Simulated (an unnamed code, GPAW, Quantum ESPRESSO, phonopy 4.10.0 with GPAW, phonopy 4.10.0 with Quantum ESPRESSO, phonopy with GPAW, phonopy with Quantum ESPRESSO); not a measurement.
**LiCa (Pm-3m): converging finite-displacement phonons**

Wanted: convergence of finite-displacement phonons of LiCa (Pm-3m).

Method: DFT PBE, plane waves, GBRV ultrasoft pseudopotentials (first level), in Quantum ESPRESSO 7.5.

The structure was built from a prototype and need not be the compound's stable phase.

## (1) Starting point

It takes space group Pm-3m (No. 221, cubic). Conventional cell: a = 3.912 Å, b = 3.912 Å, c = 3.912 Å, α = 90.00°, β = 90.00°, γ = 90.00°. Nearest to Ca lie 8 Li at 3.39 Å. Nearest to Li lie 8 Ca at 3.39 Å. Farther neighbours are not listed.

## (2) A probe with smearing

A cheap run with smearing and empty bands tells whether the crystal has a gap, which sets the smearing width and the k meshes later on.

This step: DFT PBE, scalar-relativistic, plane waves, PAW; PAW set soft_1 (unnamed code).

input.yaml

```yaml
crystal:
  lattice:
    - [3.91160253, 0.0, 0.0]
    - [0.0, 3.91160253, 0.0]
    - [0.0, 0.0, 3.91160253]
  atoms:
    - { symbol: Ca, position: [0.0, 0.0, 0.0] }
    - { symbol: Li, position: [0.5, 0.5, 0.5] }
kpoints:
  mp_grid: { grid: [6, 6, 6] }
hamiltonian:
  xc: pbe
  pseudopotentials: { kind: paw, paw: { folder: soft_1 } }
scf:
  occupations: { method: gaussian, width: 0.1 }
output:
  forces: true
  stress: true
  eigenvalues: true
```

Command:

```sh
> dft run input.yaml --threads 4 --pin off --max-ram 9216MiB --backend cpu --events-out ev --progress --plain --runs-dir out
```

Numbers of over 12 decimals in the logs are rounded to 6 here.

The program printed:

```text
Engine: dft, x86_64-unknown-linux-gnu
Pseudopotentials: kind: paw
Pseudopotential: Ca, paw, valence charge 10, recommended cutoff 420 eV (normal), soft_1/Ca.paw
Pseudopotential: Li, paw, valence charge 3, recommended cutoff 420 eV (normal), soft_1/Li.paw
Functional definition: PBE
  parameter kappa = 0.804
  parameter beta = 0.066725
  exchange = pbe_x(kappa = kappa, mu = beta*pi^2/3)
  correlation = pbe_c(beta = beta)
Crystal: 2 atoms, lattice volume = 59.850 Å³
Basis set: ecut = 420 eV, 1189 PW (Γ), exchange–correlation on 54×54×54 points (8 copies of the dense FFT grid, shifted against one another)
Bands: 11, of which v1, the nominal top of the filled ones, is band 7 counted from 1 (6 counted from 0)
Symmetry: 48 space group operations
Space group: Pm-3m (ITA 221), of the structure as read, at distance tolerance 3.9e-5 Å
k-points: 20 of 216
Non-local potential: Ca, projectors of the file, l = 0: 3, l = 1: 2, l = 2: 2
[...]
E_aug_tail   = 0.000249  (compensation charges beyond the density's cutoff)
  E_ewald      = -657.808157
  E_smearing   = -0.011291  (= −TS)
  E_closure    = 0.000000  (closes the sum)
  Σ components = -2021.522322   (vs F -2021.522322, Δ=0.00e0)
--- Forces (eV/Å), atoms counted from 1 ---
  atom   1  Ca    -0.00000000     0.00000000     0.00000000
  atom   2  Li    -0.00000000    -0.00000000    -0.00000000
  max |Σ_I F_I| component: 1.07e-30 eV/Å
--- Stress (GPa, compression-positive) ---
        0.742000       0.000000       0.000000
       -0.000000       0.742000       0.000000
        0.000000      -0.000000       0.742000
  P = ⅓ Tr σ = 0.7420 GPa (7.420 kbar)
--- Band table (eV; the first three rows and the last of 20) ---
  k-point 0: bands = [... 3 lower, -18.9372, -18.9372, -0.0154, 5.0310, 5.0310, 7.6443, 7.6443, 7.6443]
  k-point 1: bands = [... 3 lower, -18.9356, -18.9356, 0.2578, 4.7287, 5.1489, 7.0571, 7.0571, 7.6718]
  k-point 2: bands = [... 3 lower, -18.9324, -18.9324, 1.0216, 3.6915, 5.4145, 6.4885, 6.4885, 7.7280]
  k-point 19: bands = [... 3 lower, -18.9949, -18.9949, 3.9636, 3.9636, 3.9636, 7.3273, 7.3273, 7.3273]
[key lines of the parts left out:]
SCF converged after 6 iterations
Free energy (F): -2021.522322 eV
Fermi energy:    3.935124 eV
```

Run time: 0.59 s. Hardware: 4 threads of Intel Xeon at 2.70GHz, shared host; peak memory 0.31 GiB.

Worked out from the results:

```
pressure          : 0.7420 GPa
volume per atom   : 29.93 Å³
gap on the k-mesh : 0 eV
```

No gap opens on this mesh, so smearing is kept; the start stands at 0.74 GPa.

## (3) The level's own cell, Quantum ESPRESSO PBE

A level has its own equilibrium cell, which is sought here; levels that aren't relaxed below take the first one's cell. Plane waves with GBRV ultrasoft potentials: the basis doesn't move with the atoms and converges with the cutoff.

This step: DFT PBE, plane waves, GBRV ultrasoft pseudopotentials (Quantum ESPRESSO 7.5).

relax.py

```python
import os
import numpy as np
from ase.io import read, write
from ase.calculators.espresso import Espresso, EspressoProfile
from ase.constraints import FixSymmetry
from ase.optimize import BFGS
from ase.filters import FrechetCellFilter

def calculator(label):
    return Espresso(profile=EspressoProfile(command='mpirun -n 4 pw.x -nk 4', pseudo_dir=os.path.abspath('pseudo')), directory=label,
                    pseudopotentials={'Ca': 'Ca.upf', 'Li': 'Li.upf'}, kpts=(12, 12, 12),
                    input_data=dict(ecutwfc=61.0, ecutrho=366.0, occupations='smearing', smearing='fd', degauss=0.00735, conv_thr=1e-10,
                                    mixing_beta=0.7, electron_maxstep=200, tprnfor=True, tstress=True, disk_io='none'))

atoms = read('POSCAR')
atoms.set_constraint(FixSymmetry(atoms, symprec=1e-3))
atoms.calc = calculator('relax')
opt = BFGS(FrechetCellFilter(atoms), trajectory='relax.traj')
if not opt.run(fmax=0.002, steps=80):
    raise RuntimeError('relaxation not converged')
print('cell', atoms.cell.cellpar().round(4), 'volume per atom', round(atoms.get_volume() / len(atoms), 4))
```

POSCAR

```
Ca Li
 1.0000000000000000
     3.9116025300000001    0.0000000000000000    0.0000000000000000
     0.0000000000000000    3.9116025300000001    0.0000000000000000
     0.0000000000000000    0.0000000000000000    3.9116025300000001
 Ca  Li 
   1   1
Direct
  0.0000000000000000  0.0000000000000000  0.0000000000000000
  0.4999999999999999  0.4999999999999999  0.4999999999999999
```

Command:

```sh
> python relax.py
```

The program printed:

```text
[clock times left out]
Step          Energy          fmax
BFGS:    0    -1216.311476        0.159964
BFGS:    1    -1216.312534        0.147969
BFGS:    2    -1216.319050        0.006701
BFGS:    3    -1216.319066        0.000202
cell [ 3.9743  3.9743  3.9743 90.     90.     90.    ] volume per atom 31.3876
```

Relaxation path:

```
step  energy less that of the first step (eV)  volume (Å³)
   1                                   0.0000        59.85
   2                                  -0.0011        60.06
   3                                  -0.0076        62.65
   4                                  -0.0076        62.78
```

```
conventional cell, symmetrised  before  after  change
                         a (Å)   3.912  3.974  +1.6 %
                         b (Å)   3.912  3.974  +1.6 %
                         c (Å)   3.912  3.974  +1.6 %
              volume (Å³/atom)   29.93  31.39  +4.9 %
```

The relaxed structure:

```xyz
2
Lattice="3.9743 0.0000 0.0000 0.0000 3.9743 0.0000 0.0000 0.0000 3.9743" Properties=species:S:1:pos:R:3 pbc="T T T"
Ca    0.0000    0.0000    0.0000
Li    1.9872    1.9872    1.9872
```

Worked out from the results:

```
volume per atom : 31.39 Å³
```

The cutoff is raised for this step, since the stress converges more slowly than the forces and a low one would shrink the cell.

## (4) Forces on displaced atoms, Quantum ESPRESSO PBE (own cell)

At the zone centre all cells move alike, so single atoms of the unit cell are moved, by 0.02 Å along the few directions that symmetry leaves unlike. A plane-wave run of another program serves as the yardstick of the series.

forces.py

```python
import os
import numpy as np
from ase.io import read, write
from ase.calculators.espresso import Espresso, EspressoProfile
from glob import glob

def calculator(label):
    return Espresso(profile=EspressoProfile(command='mpirun -n 4 pw.x -nk 4', pseudo_dir=os.path.abspath('pseudo')), directory=label,
                    pseudopotentials={'Ca': 'Ca.upf', 'Li': 'Li.upf'}, kpts=(12, 12, 12),
                    input_data=dict(ecutwfc=45.0, ecutrho=270.0, occupations='smearing', smearing='fd', degauss=0.00735, conv_thr=1e-10,
                                    mixing_beta=0.7, electron_maxstep=200, tprnfor=True, tstress=False, disk_io='none'))

forces = []
for name in sorted(glob('POSCAR-*')):
    atoms = read(name, format='vasp')
    atoms.calc = calculator(name.replace('POSCAR', 'disp'))
    forces.append(atoms.get_forces())
    print(name, 'energy', round(atoms.get_potential_energy(), 6), 'eV  largest force', round(float(abs(forces[-1]).max()), 5), 'eV/A', flush=True)
np.save('forces.npy', np.array(forces))
```

POSCAR

```
Ca Li
 1.0000000000000000
     3.9743182000000008    0.0000000000000000    0.0000000000000000
     0.0000000000000000    3.9743182000000008    0.0000000000000000
     0.0000000000000000    0.0000000000000000    3.9743182000000008
 Ca  Li 
   1   1
Direct
  0.0000000000000000  0.0000000000000000  0.0000000000000000
  0.5000000000000000  0.5000000000000000  0.5000000000000000
```

displace.py

```python
import phonopy
from phonopy.interface.calculator import read_crystal_structure, write_supercells_with_displacements

cell, info = read_crystal_structure('POSCAR', interface_mode='vasp')
ph = phonopy.Phonopy(cell, supercell_matrix=[1, 1, 1], primitive_matrix='P')
ph.generate_displacements(distance=0.02)
write_supercells_with_displacements('vasp', ph.supercell, ph.supercells_with_displacements)
ph.save('phonopy_disp.yaml')
print(len(ph.supercells_with_displacements), 'displaced supercells of', len(ph.supercell), 'atoms')
```

Command:

```sh
> python displace.py
> python forces.py
```

The program printed:

```text
POSCAR-001 energy -1216.31741 eV  largest force 0.0288 eV/A
POSCAR-002 energy -1216.317412 eV  largest force 0.02871 eV/A
```

The largest force component is 0.029 eV/Å. The forces are taken at 45 Ry, well under the cutoff of the relaxation, so they carry a larger basis error.

## (5) Force constants by phonopy, Quantum ESPRESSO PBE (own cell)

Forces over shifts give the constants, symmetry fills in the rest, and the drift of the forces is removed so that the acoustic modes vanish at Γ.

phonons.py

```python
import numpy as np
import phonopy

ph = phonopy.load('phonopy_disp.yaml', produce_fc=False, is_nac=False)
f = np.load('forces.npy')
ph.forces = f - f.mean(axis=1, keepdims=True)
ph.produce_force_constants()
ph.symmetrize_force_constants()
ph.run_qpoints([[0, 0, 0]])
print('THz', np.round(ph.qpoints.frequencies[0], 3))
ph.set_irreps([0, 0, 0], degeneracy_tolerance=0.05)
ph.show_irreps()
```

Command:

```sh
> python phonons.py
```

The program printed:

```text
THz [-0.    -0.     0.     7.706  7.706  7.706]

-------------------------------
  Irreducible representations
-------------------------------
q-point: [0. 0. 0.]
Point group: m-3m
Point group at q-point: m-3m

Original rotation matrices:

     1         2         3         4         5         6
 --------  --------  --------  --------  --------  --------
  1  0  0  -1  0  0   0 -1  0   0  1  0  -1  0  0   1  0  0
  0  1  0   0 -1  0   1  0  0  -1  0  0   0 -1  0   0  1  0
  0  0  1   0  0 -1   0  0  1   0  0 -1   0  0  1   0  0 -1

     7         8         9        10        11        12
 --------  --------  --------  --------  --------  --------
  0  1  0   0 -1  0   1  0  0  -1  0  0   0 -1  0   0  1  0
 -1  0  0   1  0  0   0 -1  0   0  1  0  -1  0  0   1  0  0
  0  0  1   0  0 -1   0  0 -1   0  0  1   0  0 -1   0  0  1

    13        14        15        16        17        18
 --------  --------  --------  --------  --------  --------
 -1  0  0   1  0  0   0  1  0   0 -1  0   0  0  1   0  0 -1
  0  1  0   0 -1  0   1  0  0  -1  0  0   1  0  0  -1  0  0
  0  0 -1   0  0  1   0  0 -1   0  0  1   0  1  0   0 -1  0

    19        20        21        22        23        24
 --------  --------  --------  --------  --------  --------
  0  0  1   0  0 -1   0  0  1   0  0 -1   0  0  1   0  0 -1
  0 -1  0   0  1  0  -1  0  0   1  0  0   0  1  0   0 -1  0
  1  0  0  -1  0  0   0 -1  0   0  1  0  -1  0  0   1  0  0

    25        26        27        28        29        30
 --------  --------  --------  --------  --------  --------
  0  0 -1   0  0  1   0  0 -1   0  0  1   0  0 -1   0  0  1
  1  0  0  -1  0  0   0 -1  0   0  1  0  -1  0  0   1  0  0
  0 -1  0   0  1  0  -1  0  0   1  0  0   0  1  0   0 -1  0

    31        32        33        34        35        36
 --------  --------  --------  --------  --------  --------
  0  0 -1   0  0  1   0  1  0   0 -1  0   1  0  0  -1  0  0
[...]
37        38        39        40        41        42
 --------  --------  --------  --------  --------  --------
[...]
43        44        45        46        47        48
 --------  --------  --------  --------  --------  --------
[...]
Transformation matrix:

 1.000  0.000  0.000
 0.000  1.000  0.000
 0.000  0.000  1.000

Rotation matrices after transformation matrix:

     E         i        C4        S4       C4^2       sgh
 --------  --------  --------  --------  --------  --------
[...]
C4        S4       C4^2       sgh       C2        sgd
 --------  --------  --------  --------  --------  --------
[...]
C4^2       sgh       C2        sgd       C3        S6
 --------  --------  --------  --------  --------  --------
[...]
C2        sgd       C3        S6        C4        S4
 --------  --------  --------  --------  --------  --------
[...]
C3        S6        C2        sgd       C3        S6
 --------  --------  --------  --------  --------  --------
[...]
C4        S4        C3        S6        C4        S4
 --------  --------  --------  --------  --------  --------
[...]
0  1  0   0 -1  0   0  0  1   0  0 -1   0  0  1   0  0 -1
  1  0  0  -1  0  0   1  0  0  -1  0  0   0 -1  0   0  1  0

    C3        S6        C2        sgd       C3        S6
 --------  --------  --------  --------  --------  --------
  0 -1  0   0  1  0  -1  0  0   1  0  0   0 -1  0   0  1  0
  0  0  1   0  0 -1   0  0  1   0  0 -1   0  0 -1   0  0  1
 -1  0  0   1  0  0   0  1  0   0 -1  0   1  0  0  -1  0  0

    C2        sgd       C3        S6        C4        S4
 --------  --------  --------  --------  --------  --------
 -1  0  0   1  0  0   0  1  0   0 -1  0   1  0  0  -1  0  0
  0  0 -1   0  0  1   0  0 -1   0  0  1   0  0 -1   0  0  1
  0 -1  0   0  1  0  -1  0  0   1  0  0   0  1  0   0 -1  0

Character table:

  1 (   0.000): T1u
    ( 3,   0.0) ( 3, 180.0) ( 1,   0.0) ( 1, 180.0) ( 1, 180.0) ( 1,   0.0)
    ( 1,   0.0) ( 1, 180.0) ( 1, 180.0) ( 1,   0.0) ( 1, 180.0) ( 1,   0.0)
    ( 1, 180.0) ( 1,   0.0) ( 1, 180.0) ( 1,   0.0) ( 0,   0.0) ( 0,   0.0)
    ( 1, 180.0) ( 1,   0.0) ( 0,   0.0) ( 0,   0.0) ( 1,   0.0) ( 1, 180.0)
    ( 0,   0.0) ( 0,   0.0) ( 1, 180.0) ( 1,   0.0) ( 0,   0.0) ( 0,   0.0)
    ( 1,   0.0) ( 1, 180.0) ( 0,   0.0) ( 0,   0.0) ( 1,   0.0) ( 1, 180.0)
    ( 0,   0.0) ( 0,   0.0) ( 1, 180.0) ( 1,   0.0) ( 0,   0.0) ( 0,   0.0)
    ( 1, 180.0) ( 1,   0.0) ( 0,   0.0) ( 0,   0.0) ( 1,   0.0) ( 1, 180.0)

  4 (   7.706): T1u
    ( 3,   0.0) ( 3, 180.0) ( 1,   0.0) ( 1, 180.0) ( 1, 180.0) ( 1,   0.0)
    ( 1,   0.0) ( 1, 180.0) ( 1, 180.0) ( 1,   0.0) ( 1, 180.0) ( 1,   0.0)
    ( 1, 180.0) ( 1,   0.0) ( 1, 180.0) ( 1,   0.0) ( 0,   0.0) ( 0,   0.0)
    ( 1, 180.0) ( 1,   0.0) ( 0,   0.0) ( 0,   0.0) ( 1,   0.0) ( 1, 180.0)
    ( 0,   0.0) ( 0,   0.0) ( 1, 180.0) ( 1,   0.0) ( 0,   0.0) ( 0,   0.0)
    ( 1,   0.0) ( 1, 180.0) ( 0,   0.0) ( 0,   0.0) ( 1,   0.0) ( 1, 180.0)
    ( 0,   0.0) ( 0,   0.0) ( 1, 180.0) ( 1,   0.0) ( 0,   0.0) ( 0,   0.0)
    ( 1, 180.0) ( 1,   0.0) ( 0,   0.0) ( 0,   0.0) ( 1,   0.0) ( 1, 180.0)
```

Numbers from this step:

```yaml
highest_optical_zone_centre_mode_no_lo_to_term: 257.1 cm⁻¹
lowest_optical_zone_centre_mode: 257.1 cm⁻¹
```

No LO-TO term; unit eigenvectors of the mass-weighted matrix. Modes at Γ, with each element's share of the kinetic energy:

```
mode  frequency (cm⁻¹)  symmetry  Ca %  Li %
   1               0.0       T1u    85    15
   2               0.0       T1u    85    15
   3               0.0       T1u    85    15
   4             257.1       T1u    15    85
   5             257.1       T1u    15    85
   6             257.1       T1u    15    85
```

Displacements in mode 6 (257.1 cm⁻¹), the largest set to 1:
```
Ca1 -0.17  0.00  0.00
Li2  1.00  0.00  0.00
```

The lowest optical mode at Γ lies at 257 cm⁻¹.

## (6) Forces on displaced atoms, cutoff 800 eV

The cutoff sets the plane-wave basis or, with atomic orbitals, the real-space grid on which the energy ripples as atoms move; second derivatives magnify both errors, so it is scanned. Plane waves don't move with the atoms and converge with the cutoff; the PAW setups add fixed atomic parts.

This step: DFT PBE, scalar-relativistic, plane waves, GPAW PAW setups (GPAW 26.7.0).

forces.py

```python
import os
import numpy as np
from ase.io import read, write
from gpaw import GPAW, PW, FermiDirac
from glob import glob
from ase.parallel import parprint, world

def calculator(label):
    return GPAW(mode=PW(800), xc='PBE', kpts={'size': (10, 10, 10), 'gamma': True}, occupations=FermiDirac(0.1),
                convergence={'forces': 1e-4, 'density': 1e-7}, maxiter=200, txt=label + '.txt')

forces = []
for name in sorted(glob('POSCAR-*')):
    atoms = read(name, format='vasp')
    atoms.calc = calculator(name.replace('POSCAR', 'disp'))
    forces.append(atoms.get_forces())
    parprint(name, 'energy', round(atoms.get_potential_energy(), 6), 'eV  largest force', round(float(abs(forces[-1]).max()), 5), 'eV/A', flush=True)
if world.rank == 0:
    np.save('forces.npy', np.array(forces))
```

POSCAR is that of step 4.

displace.py is that of step 4.

Command:

```sh
> python displace.py
> mpirun -n 4 gpaw python forces.py
```

The program printed:

```text
POSCAR-001 energy -3.923895 eV  largest force 0.02893 eV/A
POSCAR-002 energy -3.923895 eV  largest force 0.02892 eV/A
```

The largest force component is 0.029 eV/Å.

## (7) Force constants by phonopy, cutoff 800 eV

phonons.py is that of step 5.

Command:

```sh
> python phonons.py
```

The program printed:

```text
THz [0.    0.    0.    7.729 7.729 7.729]

-------------------------------
  Irreducible representations
-------------------------------
q-point: [0. 0. 0.]
Point group: m-3m
Point group at q-point: m-3m

Original rotation matrices:

     1         2         3         4         5         6
 --------  --------  --------  --------  --------  --------
  1  0  0  -1  0  0   0 -1  0   0  1  0  -1  0  0   1  0  0
  0  1  0   0 -1  0   1  0  0  -1  0  0   0 -1  0   0  1  0
  0  0  1   0  0 -1   0  0  1   0  0 -1   0  0  1   0  0 -1

     7         8         9        10        11        12
 --------  --------  --------  --------  --------  --------
[...]
13        14        15        16        17        18
 --------  --------  --------  --------  --------  --------
[...]
37        38        39        40        41        42
[...]
43        44        45        46        47        48
[...]
Transformation matrix:

 1.000  0.000  0.000
 0.000  1.000  0.000
 0.000  0.000  1.000

Rotation matrices after transformation matrix:

[...]
C4        S4       C4^2       sgh       C2        sgd
[...]
C4^2       sgh       C2        sgd       C3        S6
[...]
C2        sgd       C3        S6        C4        S4
[...]
C3        S6        C2        sgd       C3        S6
[...]
C4        S4        C3        S6        C4        S4
[...]
C3        S6        C2        sgd       C3        S6
 --------  --------  --------  --------  --------  --------
[...]
C2        sgd       C3        S6        C4        S4
 --------  --------  --------  --------  --------  --------
[...]
0  0 -1   0  0  1   0  0 -1   0  0  1   0  0 -1   0  0  1
  0 -1  0   0  1  0  -1  0  0   1  0  0   0  1  0   0 -1  0

Character table:

  1 (   0.000): T1u
    ( 3,   0.0) ( 3, 180.0) ( 1,   0.0) ( 1, 180.0) ( 1, 180.0) ( 1,   0.0)
    ( 1,   0.0) ( 1, 180.0) ( 1, 180.0) ( 1,   0.0) ( 1, 180.0) ( 1,   0.0)
    ( 1, 180.0) ( 1,   0.0) ( 1, 180.0) ( 1,   0.0) ( 0,   0.0) ( 0,   0.0)
[...]
4 (   7.729): T1u
[...]
( 0,   0.0) ( 0,   0.0) ( 1, 180.0) ( 1,   0.0) ( 0,   0.0) ( 0,   0.0)
    ( 1, 180.0) ( 1,   0.0) ( 0,   0.0) ( 0,   0.0) ( 1,   0.0) ( 1, 180.0)
```

The highest optical mode goes from 257.1 cm⁻¹ in the first run to 257.8 cm⁻¹ in the same cell.

## (8) Side by side: Quantum ESPRESSO PBE GBRV ultrasoft 45 (own cell) and GPAW PBE 800

Modes are matched by rank at each shared wavevector, so modes of unlike symmetry can be paired where their order differs.

Numbers from this step:

| Property | Result |
| --- | --- |
| root-mean-square difference | 0.77 cm⁻¹ |
| largest difference | 0.77 cm⁻¹ |

Mode numbers are those of the first run; the acoustic modes at Γ are left out. Frequencies side by side, by row:

```
q (reciprocal lattice)  mode  Quantum ESPRESSO PBE GBRV ultrasoft 45 (own cell) (cm⁻¹)  GPAW PBE 800 (cm⁻¹)
                 0 0 0     4                                                     257.1                257.8
                 0 0 0     5                                                     257.1                257.8
                 0 0 0     6                                                     257.1                257.8
```

The largest difference on the solved modes is 0.77 cm⁻¹, 0.30 % of the first level's highest frequency.

## (9) Forces on displaced atoms, cutoff 200 eV

Changes to forces.py since step 6:

```diff
@@ -8,3 +8,3 @@
 def calculator(label):
-    return GPAW(mode=PW(800), xc='PBE', kpts={'size': (10, 10, 10), 'gamma': True}, occupations=FermiDirac(0.1),
+    return GPAW(mode=PW(200), xc='PBE', kpts={'size': (10, 10, 10), 'gamma': True}, occupations=FermiDirac(0.1),
                 convergence={'forces': 1e-4, 'density': 1e-7}, maxiter=200, txt=label + '.txt')
```

POSCAR is that of step 6.

displace.py is that of step 6.

Command:

```sh
> python displace.py
> mpirun -n 4 gpaw python forces.py
```

The program printed:

```text
POSCAR-001 energy -3.264641 eV  largest force 0.02975 eV/A
POSCAR-002 energy -3.264644 eV  largest force 0.02954 eV/A
```

The largest force component is 0.030 eV/Å.

[end of part 1 of 2]

[Host names and launcher messages were left out of these logs when they were recorded.]

[Logs are printed without paths, hosts, clocks, repeated set-up lines and the standing remarks that a program may print on its own settings, such as how far it seeks lower states.]

[Hosts, paths, dates, database ids (printed as entryN), source tags and the programs' standing remarks are cut or masked in the printed files.]
